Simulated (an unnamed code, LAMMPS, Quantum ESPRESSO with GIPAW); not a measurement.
# Hf3Si8O22: from melt to NMR spectrum

Wanted: shifts and quadrupolar couplings for each kind of site, and the spectra that follow. The system is an amorphous hafnium silicate of 33 atoms, Hf3Si8O22.

This is a report of a sequence of runs, with most program output left out.

## (1) A classical quench

A glass has no crystal structure to start from, so one is made by melting and cooling. A pair potential does this in seconds, where DFT would need days.

8 SiO2 and 3 ZrO2 are placed at random in a cube, melted at 3500 K and cooled at 100 K/ps under a pair potential with partial charges, then annealed from 600 K and put through a short minimisation. The parameters are a working set for making starting structures, not a validated force field for this composition.

Input file glass.data:

```
glass

33 atoms
3 atom types

0 7.7970 xlo xhi
0 7.7970 ylo yhi
0 7.7970 zlo zhi

Masses

1 28.085 # Si
2 91.224 # Zr
3 15.999 # O

Atoms # charge

1 1 2.4000 0.9099 4.3430 2.1393
2 1 2.4000 6.5189 3.8511 4.4370
3 1 2.4000 0.1316 4.0845 6.1606
4 1 2.4000 3.7861 4.2900 7.3304
5 1 2.4000 2.1118 5.9128 1.0357
6 1 2.4000 4.1029 5.6046 5.7574
7 1 2.4000 3.7802 0.9658 2.7097
8 1 2.4000 0.8010 0.2629 3.8894
9 2 2.4000 6.7722 3.4564 7.5320
10 2 2.4000 0.3815 4.8214 4.1931
11 2 2.4000 5.1092 3.2737 0.9922
12 3 -1.2000 6.4407 1.4617 4.5808
13 3 -1.2000 2.2643 6.2696 5.5088
14 3 -1.2000 6.9079 5.9644 3.4100
15 3 -1.2000 0.2128 6.7002 2.1678
16 3 -1.2000 2.5813 2.8081 6.1034
17 3 -1.2000 7.1847 4.8457 1.4059
18 3 -1.2000 2.1743 2.9139 0.1746
19 3 -1.2000 3.4307 0.5782 0.8438
20 3 -1.2000 4.1052 0.4192 4.5387
21 3 -1.2000 0.4693 2.2678 7.3767
22 3 -1.2000 0.1254 6.3788 6.8333
23 3 -1.2000 7.2029 0.3850 6.3389
24 3 -1.2000 5.4668 7.5799 0.4720
[... 6 lines left out ...]
31 3 -1.2000 4.0776 3.5898 5.1586
32 3 -1.2000 5.9192 1.5858 1.9468
33 3 -1.2000 6.3926 5.7209 7.5489
```

Input file in.glass:

```
units metal
atom_style charge
boundary p p p
read_data glass.data
pair_style hybrid/overlay coul/dsf 0.25 8.0 pedone 5.5
pair_coeff * * coul/dsf
pair_coeff 1 1 pedone 0 1 1 20 # Si-Si
pair_coeff 1 2 pedone 0 1 1 20 # Si-Zr
pair_coeff 1 3 pedone 0.340554 2.0067 2.1 1 # Si-O
pair_coeff 2 2 pedone 0 1 1 20 # Zr-Zr
pair_coeff 2 3 pedone 0.206237 2.479675 2.436997 1 # Zr-O
pair_coeff 3 3 pedone 0.042395 1.379316 3.618701 22 # O-O
neigh_modify every 1 delay 0 check yes one 4000
minimize 1e-6 1e-6 300 3000
reset_timestep 0
timestep 0.001
velocity all create 3500 5349 mom yes rot yes
thermo_style custom step temp pe press vol density
thermo 5000
fix 1 all nvt temp 3500 3500 0.1
run 20000
unfix 1
timestep 0.002
thermo 1333
dump 1 all custom 3200 quench.dump id type xs ys zs
dump_modify 1 sort id
fix 2 all nvt temp 3500 300 0.1
run 16000
unfix 2
undump 1
thermo 2500
fix 3 all npt temp 600 300 0.1 iso 1.0 1.0 1.0
run 15000
unfix 3
fix 4 all box/relax iso 0.0
minimize 1e-10 1e-8 2000 20000
write_dump all custom final.dump id type xs ys zs modify sort id
```

Launch:

```
lmp -in in.glass -log none -nocite
```

After the quench: Zr replaced by Hf.

## (2) Relaxation by DFT

NMR parameters follow bond lengths and angles closely, so the start is relaxed by DFT first. Cell and atoms are free.

This step: DFT, PBE, plane waves, PAW, scalar-relativistic, relaxation; PAW set soft_1 (unnamed code).

Input file input.yaml:

```yaml
crystal:
  lattice:
    - [7.5136734487, 0.0, 0.0]
    - [0.0, 7.5136734487, 0.0]
    - [0.0, 0.0, 7.5136734487]
  atoms:
    - { symbol: Hf, position: [0.229404, 0.554799, 0.797795] }
    - { symbol: Hf, position: [0.407723, 0.170394, 0.092499] }
    - { symbol: Hf, position: [0.703234, 0.946782, 0.405467] }
    - { symbol: Si, position: [0.578894, 0.645315, 0.087792] }
    - { symbol: Si, position: [0.456994, 0.904314, 0.691337] }
    - { symbol: Si, position: [0.89066, 0.724075, 0.813167] }
    - { symbol: Si, position: [0.332739, 0.228736, 0.547687] }
    - { symbol: Si, position: [0.119324, 0.806754, 0.180657] }
[... 21 atom lines left out ...]
    - { symbol: O, position: [0.858887, 0.21927, 0.905201] }
    - { symbol: O, position: [0.399158, 0.395527, 0.6505] }
    - { symbol: O, position: [0.752359, 0.673328, 0.961786] }
    - { symbol: O, position: [0.416592, 0.653632, 0.967281] }
  symmetry: { detect: false }
kpoints:
  mp_grid: { grid: [2, 2, 2] }
scf:
  occupations: { method: fermi_dirac, width: 0.05 }
hamiltonian:
  xc: pbe
  pseudopotentials: { kind: paw, paw: { folder: soft_1 } }
output:
  forces: true
  stress: true
relax:
  f_tol: 0.04
  max_steps: 150
  escape_saddle: false
  cell: { stress_tol: 0.4, fix: [] }
```

Launch:

```
dft run input.yaml --threads 4 --pin off --max-ram 16384MiB --backend cpu --events-out ev --progress --plain --runs-dir out
```

Elapsed: 2.8 min, on 4 threads of Arm Neoverse V1, shared host; peak memory 1.8 GiB.

Step by step:

| step | energy less that of the first step (eV) | largest force component (eV/Å) | pressure (GPa) | volume (Å³) |
| --- | --- | --- | --- | --- |
| 1 | 0.0000 | 3.8364 | 6.21 | 424.19 |
| 2 | -2.0738 | 2.5227 | 3.09 | 433.76 |
| 3 | -2.9662 | 1.0687 | -0.90 | 450.40 |
| 4 | -3.4224 | 0.5561 | -0.42 | 461.53 |
| 5 | -3.4610 | 0.5362 | 0.18 | 458.79 |
| 6 | -3.5007 | 0.6481 | 0.17 | 461.24 |
| 7 | -3.4423 | 0.6137 | -0.49 | 470.42 |
| 8 | -3.5704 | 0.1850 | 0.04 | 461.68 |
| 9 | -3.5796 | 0.0243 | 0.01 | 461.79 |
| 10* | -3.7622 | 0.0231 | 0.64 | 461.79 |
| 11 | -3.7704 | 0.0537 | 0.19 | 466.21 |
| 12 | -3.7632 | 0.0890 | 0.04 | 468.31 |
| 13 | -3.7694 | 0.0350 | 0.02 | 467.90 |
| 14* | -3.7849 | 0.0350 | 0.03 | 467.90 |

Relaxation steps marked * repeat the geometry before them on a plane-wave basis chosen anew for their cell, so energy and pressure can jump there. Relaxation steps 7, 12 were tried and not accepted.

| cell as run | before | after | change |
| --- | --- | --- | --- |
| a (Å) | 7.514 | 7.968 | +6.0 % |
| b (Å) | 7.514 | 7.644 | +1.7 % |
| c (Å) | 7.514 | 7.707 | +2.6 % |
| α (°) | 90.00 | 92.68 | +3.0 % |
| β (°) | 90.00 | 86.66 | -3.7 % |
| γ (°) | 90.00 | 91.70 | +1.9 % |
| volume (Å³/atom) | 12.85 | 14.18 | +10.3 % |

The atoms that moved most (Å, as changes of fractional coordinates times the final cell):

| atom | dx | dy | dz | length |
| --- | --- | --- | --- | --- |
| O29 | -0.169 | 0.268 | -0.351 | 0.473 |
| Si7 | -0.426 | 0.096 | -0.015 | 0.437 |
| O25 | -0.391 | -0.128 | 0.118 | 0.428 |
| O15 | 0.377 | 0.069 | 0.165 | 0.417 |
| Si6 | 0.331 | 0.004 | 0.221 | 0.398 |
| O13 | 0.200 | -0.272 | 0.146 | 0.368 |
| O20 | -0.286 | 0.185 | 0.014 | 0.340 |
| O32 | -0.032 | -0.032 | -0.317 | 0.321 |

Final coordinates:

```cif
data_structure
_symmetry_space_group_name_H-M 'P 1'
_symmetry_Int_Tables_number 1
_cell_length_a 7.9682
_cell_length_b 7.6437
_cell_length_c 7.7066
_cell_angle_alpha 92.681
_cell_angle_beta 86.663
_cell_angle_gamma 91.699
_cell_volume 467.90
loop_
_atom_site_label
_atom_site_type_symbol
_atom_site_fract_x
_atom_site_fract_y
_atom_site_fract_z
_atom_site_occupancy
Hf1 Hf 0.26044 0.57679 0.80197 1
Hf2 Hf 0.40506 0.14507 0.09360 1
Hf3 Hf 0.73159 0.94247 0.38267 1
Si4 Si 0.59948 0.62626 0.06567 1
Si5 Si 0.45130 0.93990 0.67477 1
Si6 Si 0.93144 0.72584 0.84064 1
Si7 Si 0.27940 0.24050 0.54764 1
Si8 Si 0.12132 0.79604 0.19798 1
Si9 Si 0.13462 0.40250 0.21397 1
Si10 Si 0.77736 0.27589 0.09142 1
Si11 Si 0.92062 0.12220 0.71438 1
O12 O 0.66204 0.11412 0.18451 1
O13 O 0.23813 0.33847 0.03094 1
O14 O 0.46141 0.05931 0.85995 1
O15 O 0.02047 0.57281 0.72106 1
O16 O 0.11560 0.19024 0.67117 1
O17 O 0.93313 0.35134 0.20525 1
O18 O 0.81378 0.14358 0.54710 1
O19 O 0.96331 0.87888 0.30932 1
O20 O 0.41091 0.07898 0.52089 1
O21 O 0.29896 0.79830 0.68895 1
O22 O 0.62534 0.74154 0.24151 1
O23 O 0.61479 0.40745 0.09477 1
O24 O 0.93149 0.91794 0.76426 1
O25 O 0.23513 0.27725 0.34312 1
O26 O 0.16557 0.60627 0.27734 1
O27 O 0.07105 0.73291 0.99840 1
O28 O 0.27325 0.94377 0.17710 1
O29 O 0.62156 0.84856 0.59948 1
O30 O 0.84744 0.22595 0.89546 1
O31 O 0.37054 0.41140 0.63181 1
O32 O 0.74947 0.66812 0.92054 1
O33 O 0.42245 0.64657 0.98301 1
```

## (3) Field gradients

Quadrupolar couplings follow from the ground-state density, with its shape near the nuclei restored by PAW, so they come from a single point.

This step: DFT, PBE, plane waves, PAW, scalar-relativistic, field gradients; PAW set soft_1, on the relaxed atoms.

Input file input.yaml:

```yaml
crystal:
  lattice:
    - [7.96415791, -0.11316132, 0.2269021]
    - [-0.11316132, 7.64075718, -0.17794325]
    - [0.2269021, -0.17794325, 7.70125116]
  atoms:
    - { symbol: Hf, position: [0.26043697, 0.57678535, 0.80197082] }
    - { symbol: Hf, position: [0.40505698, 0.14506583, 0.09359566] }
[... 25 atom lines left out ...]
    - { symbol: O, position: [0.27324767, 0.94377451, 0.17709903] }
    - { symbol: O, position: [0.62155733, 0.84856263, 0.5994776] }
    - { symbol: O, position: [0.84743516, 0.22595071, 0.89545591] }
    - { symbol: O, position: [0.37053561, 0.41139756, 0.6318065] }
    - { symbol: O, position: [0.74946943, 0.66812061, 0.92053984] }
    - { symbol: O, position: [0.42245193, 0.64656998, 0.98300503] }
  symmetry: { detect: false }
kpoints:
  mp_grid: { grid: [2, 2, 2] }
scf:
  occupations: { method: fixed }
hamiltonian:
  xc: pbe
  pseudopotentials: { kind: paw, frozen_core: stored, paw: { folder: soft_1 } }
output:
  forces: true
  stress: true
  efg: { quadrupole_moments_barn: { Hf: 3.365, O: -0.02558 } }
  write_density: true
  write_potential: true
  elf: true
  volumetric_format: npy
```

Wall time 26 s (4 threads); peak memory 1.7 GiB.

The largest coupling is 3213.4 MHz, on Hf3 (Hf[5]).

## (4) Ground state in pw.x

The magnetic response is built on the occupied wave functions of its own program, converged tightly since errors pass straight into the currents.

A patched development version of Quantum ESPRESSO. The PAW files were made with ld1.x from the pslibrary 1.0.0 recipes, with GIPAW reconstruction switched on.

Input file scf.in:

```
&control
  calculation = 'scf'
  prefix = 'x'
  outdir = './tmp/'
  pseudo_dir = './'
/
&system
  ibrav = 0
  nat = 33
  ntyp = 3
  ecutwfc = 50
  ecutrho = 330
  nbnd = 100
  nosym = .true.
/
&electrons
  conv_thr = 1.0d-09
  mixing_beta = 0.7
  electron_maxstep = 100
/
ATOMIC_SPECIES
  Hf 178.490 Hf.pbe-spn-kjpaw_psl.1.0.0-gipaw.UPF
  Si 28.085 Si.pbe-n-kjpaw_psl.1.0.0-gipaw.UPF
  O 15.999 O.pbe-n-kjpaw_psl.1.0.0-gipaw.UPF
CELL_PARAMETERS angstrom
  7.96415791 -0.11316132 0.22690210
  -0.11316132 7.64075718 -0.17794325
  0.22690210 -0.17794325 7.70125116
ATOMIC_POSITIONS crystal
  Hf 0.26043697 0.57678535 0.80197082
  Hf 0.40505698 0.14506583 0.09359566
  Hf 0.73159002 0.94246679 0.38266755
  Si 0.59948063 0.62626115 0.06566564
  Si 0.45129643 0.93990066 0.67476943
  Si 0.93143722 0.72583564 0.84063814
  Si 0.27939890 0.24050478 0.54763883
  Si 0.12131980 0.79603893 0.19798084
[... 21 atom lines left out ...]
  O 0.84743516 0.22595071 0.89545591
  O 0.37053561 0.41139756 0.63180650
  O 0.74946943 0.66812061 0.92053984
  O 0.42245193 0.64656998 0.98300503
K_POINTS automatic
  2 2 2 1 1 1
```

Launch:

```
mpirun -np 4 pw.x -nk 2 -in scf.in > scf.out
```

## (5) GIPAW: job nmr

Linear response to a magnetic field of long wavelength gives the induced current, and from it the shielding tensor of every atom at once.

Input file nmr.in:

```
&inputgipaw
  job = 'nmr'
  prefix = 'x'
  tmp_dir = './tmp/'
  restart_mode = 'from_scratch'
  verbosity = 'low'
  q_gipaw = 0.01
  spline_ps = .true.
  conv_threshold = 1.0d-12
  use_nmr_macroscopic_shape = .false.
  pawproj(1) = .true.
  pawproj(2) = .true.
  pawproj(3) = .true.
/
```

Launch:

```
mpirun -np 4 gipaw.x -in nmr.in > nmr.out
```

This build of gipaw.x prints that it isn't audited and that its numbers are no references by themselves.

The f-sum rule, a check on cutoff and mesh, is missed by at most 0.023 electrons on its diagonal, or 6.8e-4 an atom.

## (6) NMR parameters atom by atom

A spectrum shows classes of sites and no single atoms, so each atom is labelled by its neighbours.

To turn shieldings into shifts, lines fitted to measured solids are used. 29Si: δ = (307.6 − σ) / 1.246, zero at TMS, fitted to 11 measured sites in Al2Si2O5(OH)4, Al2SiO5, BaSiO3, Li2Si2O5, LiAlSi2O6, Mg3Si4O10(OH)2, Na2Si2O5, SiO2 and SrLi2SiO4 and others, with a scatter of 1.4 ppm (standard error over the points kept). Those crystals were relaxed in atoms and cell by the unnamed code on the PAW set used for this model (soft_1). The σ that goes into the line is σ_iso plus the shape term of a spherical sample, 6.5 ppm here. The silicon line rests on four-coordinate oxides alone. Of the shifts, some of 29Si (fitted from -108.5 to -68 ppm) lie beyond the fitted range, where the error can exceed the scatter.

The shieldings hold no macroscopic shape term. Neighbours count within bond cut-offs, each next neighbour once, also across a shared edge; Qn counts bridges to any network cation, and angles are those at anions between two network cations; modifiers count anions within a fixed reach (Li 2.6, Na and Ca 3.0, Sr 3.2, Ba 3.4, K 3.45 Å to O), and bonds to H stay out of an anion's mean; (×n) marks like atoms. Qn is a tetrahedron with n bridging anions; a number in brackets is a coordination number. C_Q is for 17O and 177Hf.

| atom | surroundings | further | mean bond (Å) | bridge angle (°) | σ_iso (ppm) | span (ppm) | δ_iso (ppm) | C_Q (MHz) | η_Q |
| --- | --- | --- | --- | --- | --- | --- | --- | --- | --- |
| Hf1 | Hf[6] | next 1 Hf, 6 Si (an anion bridges three) (a shared edge) | 2.155 | 128 | 4728 | 810 | - | 2556.4 | 0.91 |
| Hf2 | Hf[6] | next 2 Hf, 6 Si (an anion bridges three) (a shared edge) | 2.209 | 160 | 4997 | 292 | - | 950.7 | 0.31 |
| Hf3 | Hf[5] | next 1 Hf, 5 Si (an anion bridges three) | 2.045 | 139 | 4749 | 632 | - | 3213.4 | 0.70 |
| Si4 | Q4 | next 3 Hf, 2 Si (an anion bridges three) | 1.632 | 154 | 432.8 | 96.0 | -105.7 | - | - |
| Si5 | Q4 | next 3 Hf, 1 Si | 1.639 | 134 | 422.9 | 76.6 | -97.7 | - | - |
| Si6 | Q4 | next 1 Hf, 3 Si (an anion bridges three) (a shared edge) | 1.628 | 145 | 433.9 | 107.3 | -106.6 | - | - |
| Si7 | Q4 | next 2 Hf, 3 Si (an anion bridges three) | 1.634 | 135 | 425.3 | 50.2 | -99.7 | - | - |
| Si8 | Q4 | next 3 Hf, 2 Si (an anion bridges three) | 1.640 | 152 | 437.4 | 62.6 | -109.4 | - | - |
| Si9 | Q4 | next 2 Hf, 3 Si (an anion bridges three) (a shared edge) | 1.648 | 141 | 422.4 | 58.5 | -97.3 | - | - |
| Si10 | Q4 | next 2 Hf, 3 Si (an anion bridges three) (a shared edge) | 1.648 | 157 | 429.0 | 34.9 | -102.6 | - | - |
| Si11 | Q4 | next 1 Hf, 3 Si | 1.634 | 155 | 441.8 | 79.7 | -112.9 | - | - |
| O12 | O on 3 (HfHfSi) | - | 2.024 | - | 81.6 | 110.7 | - | 4.22 | 0.72 |
| O13 | O on 3 (HfHfSi) | - | 2.117 | - | 62.8 | 176.9 | - | 3.38 | 0.85 |
| O14 | bridging Hf-O-Si | - | 1.791 | 160 | -2.9 | 439.5 | - | -3.80 | 0.23 |
| O15 | bridging Hf-O-Si | - | 1.827 | 104 | 51.5 | 235.6 | - | -2.98 | 0.39 |
| O16 | bridging Si-O-Si | - | 1.631 | 156 | 201.7 | 82.4 | - | -6.51 | 0.10 |
| O17 | bridging Si-O-Si | - | 1.641 | 149 | 201.9 | 81.9 | - | -6.80 | 0.12 |
| O18 | bridging Hf-O-Si | - | 1.833 | 126 | 84.0 | 204.2 | - | -3.99 | 0.35 |
| O19 | bridging Hf-O-Si | - | 1.789 | 161 | 76.9 | 301.3 | - | -4.31 | 0.27 |
| O20 | bridging Si-O-Si | - | 1.661 | 125 | 194.3 | 57.6 | - | -4.77 | 0.98 |
| O21 | bridging Hf-O-Si | - | 1.776 | 135 | 39.5 | 306.2 | - | -3.49 | 0.18 |
| O22 | bridging Hf-O-Si | - | 1.817 | 153 | 94.2 | 236.6 | - | -3.75 | 0.30 |
| O23 | O on 3 (HfSiSi) | - | 1.980 | - | 173.6 | 67.5 | - | 4.89 | 0.89 |
| O24 | bridging Si-O-Si | - | 1.619 | 172 | 205.9 | 75.0 | - | -6.86 | 0.16 |
| O25 | O on 3 (HfSiSi) | - | 1.940 | - | 185.5 | 67.4 | - | -5.34 | 0.79 |
| O26 | bridging Si-O-Si | - | 1.641 | 134 | 196.6 | 72.0 | - | -6.39 | 0.29 |
| O27 | O on 3 (HfSiSi) | - | 1.910 | - | 167.1 | 77.2 | - | -5.11 | 0.71 |
| O28 | bridging Hf-O-Si | - | 1.794 | 161 | 18.9 | 356.1 | - | -4.62 | 0.50 |
| O29 | bridging Hf-O-Si | - | 1.802 | 117 | 38.7 | 238.0 | - | -3.71 | 0.64 |
| O30 | bridging Si-O-Si | - | 1.635 | 165 | 210.3 | 89.7 | - | -7.06 | 0.06 |
| O31 | bridging Hf-O-Si | - | 1.785 | 124 | 47.6 | 283.6 | - | -3.18 | 0.08 |
| O32 | bridging Si-O-Si | - | 1.612 | 159 | 201.4 | 88.0 | - | -6.22 | 0.07 |
| O33 | bridging Hf-O-Si | - | 1.798 | 150 | 87.7 | 200.0 | - | -4.09 | 0.06 |

Gathered by surroundings (P_Q = |C_Q| (1 + η²/3)^½):

| nucleus | surroundings | atoms | scale | mean (ppm) | range (ppm) | mean P_Q (MHz) |
| --- | --- | --- | --- | --- | --- | --- |
| 29Si | Q4 | 8 | δ_iso | -104.0 | -112.9 to -97.3 | - |
| 17O | bridging Hf-O-Si | 10 | σ_iso | 53.6 | -2.9 to 94.2 | 3.87 |
| 17O | O on 3 (HfHfSi) | 2 | σ_iso | 72.2 | 62.8 to 81.6 | 4.16 |
| 17O | O on 3 (HfSiSi) | 3 | σ_iso | 175.4 | 167.1 to 185.5 | 5.63 |
| 17O | bridging Si-O-Si | 7 | σ_iso | 201.7 | 194.3 to 210.3 | 6.50 |
| 177Hf | Hf[5] | 1 | σ_iso | 4749 | - | 3467.61 |
| 177Hf | Hf[6] | 2 | σ_iso | 4862 | 4728 to 4997 | 1927.99 |

Simulated spectrum: 29Si MAS at 10 kHz, 9.4 T (79.6 MHz), lines broadened by 4 ppm; rigid lattice, with dipolar and J couplings left out.

δ (ppm), intensity and a bar:
```
    -75.9       0.00 
    -81.0       0.00 
    -86.1       0.01 
    -91.2       0.03 #
    -96.3       0.66 ####################
    -98.0       1.00 ##############################
   -101.4       0.66 ####################
   -106.0       0.88 ###########################
   -106.5       0.88 ##########################
   -111.6       0.48 ###############
   -116.6       0.06 ##
   -121.7       0.01 
   -126.8       0.00 
   -131.9       0.00 
   -137.0       0.00 
   -142.1       0.00 
   -147.2       0.00 
   -152.3       0.00 
   -157.4       0.00 
   -162.4       0.00 
   -167.5       0.00 
   -172.6       0.00 
   -177.7       0.00 
   -182.8       0.00 
   -187.9       0.00 
   -193.0       0.00 
   -198.1       0.00 
   -203.2       0.00 
   -208.3       0.00 
   -213.3       0.00 
   -218.4       0.00 
   -223.5       0.00 
   -228.6       0.00 
   -233.7       0.00 
   -238.8       0.00 
   -243.9       0.00 
   -249.0       0.00 
   -253.6       0.00
```

Well-separated maxima, weaker and overlapping ones left out (ppm: height): -98.0: 1.00, -106.0: 0.88. Spinning sidebands lie 126 ppm apart.

## (7) Summary of results

| Property | Result |
| --- | --- |
| non-bridging anions per network cation | 0.00 |
| 29Si in Q4 | 8 atoms, mean δ_iso -104.0 ppm |
| 17O, bridging Hf-O-Si | 10 atoms, mean σ_iso 53.6 ppm, mean P_Q 3.87 MHz |
| 17O, O on 3 (HfHfSi) | 2 atoms, mean σ_iso 72.2 ppm, mean P_Q 4.16 MHz |
| 17O, O on 3 (HfSiSi) | 3 atoms, mean σ_iso 175.4 ppm, mean P_Q 5.63 MHz |
| 17O, bridging Si-O-Si | 7 atoms, mean σ_iso 201.7 ppm, mean P_Q 6.50 MHz |
| 177Hf, Hf with 5 neighbours | 1 atom, mean σ_iso 4749 ppm, mean P_Q 3467.61 MHz |
| 177Hf, Hf with 6 neighbours | 2 atoms, mean σ_iso 4862 ppm, mean P_Q 1927.99 MHz |

What this shows: The 33 atoms fall into 7 classes of surroundings; 29Si covers δ_iso -112.9 to -97.3 ppm over Q4. The cell grew by 10.3 % in volume. The shares of structural units belong to this one small cell, cooled at 100 K/ps, and are not those of a real glass. The swapped cations sit on sites inherited from the quenched model, so the network has not adjusted to them beyond a local relaxation. In tests on four oxide crystals this set-up gave field gradients 4 to 9 % above those of a second PAW code at oxygen, and 6 % below at Al in corundum. Spin-orbit coupling is missing, which matters for the heavy atoms and their light neighbours. Semilocal functionals place the empty d states of Hf too low, which deshields neighbouring O and F too much. The k mesh (2×2×2, shifted) is coarse and was not converged for this cell.

[Logs are printed without paths, hosts, clocks, repeated set-up lines and the standing remarks that a program may print on its own settings, such as how far it seeks lower states.]

[Hosts, paths, dates, database ids (printed as entryN), source tags and the programs' standing remarks are cut or masked in the printed files.]

[Where a shifted k mesh is named, it is that of the shielding runs; field gradients and relaxations by the unnamed code can have run on the unshifted mesh.]

[This study's Quantum ESPRESSO runs used a patched development version (8.0dev).]
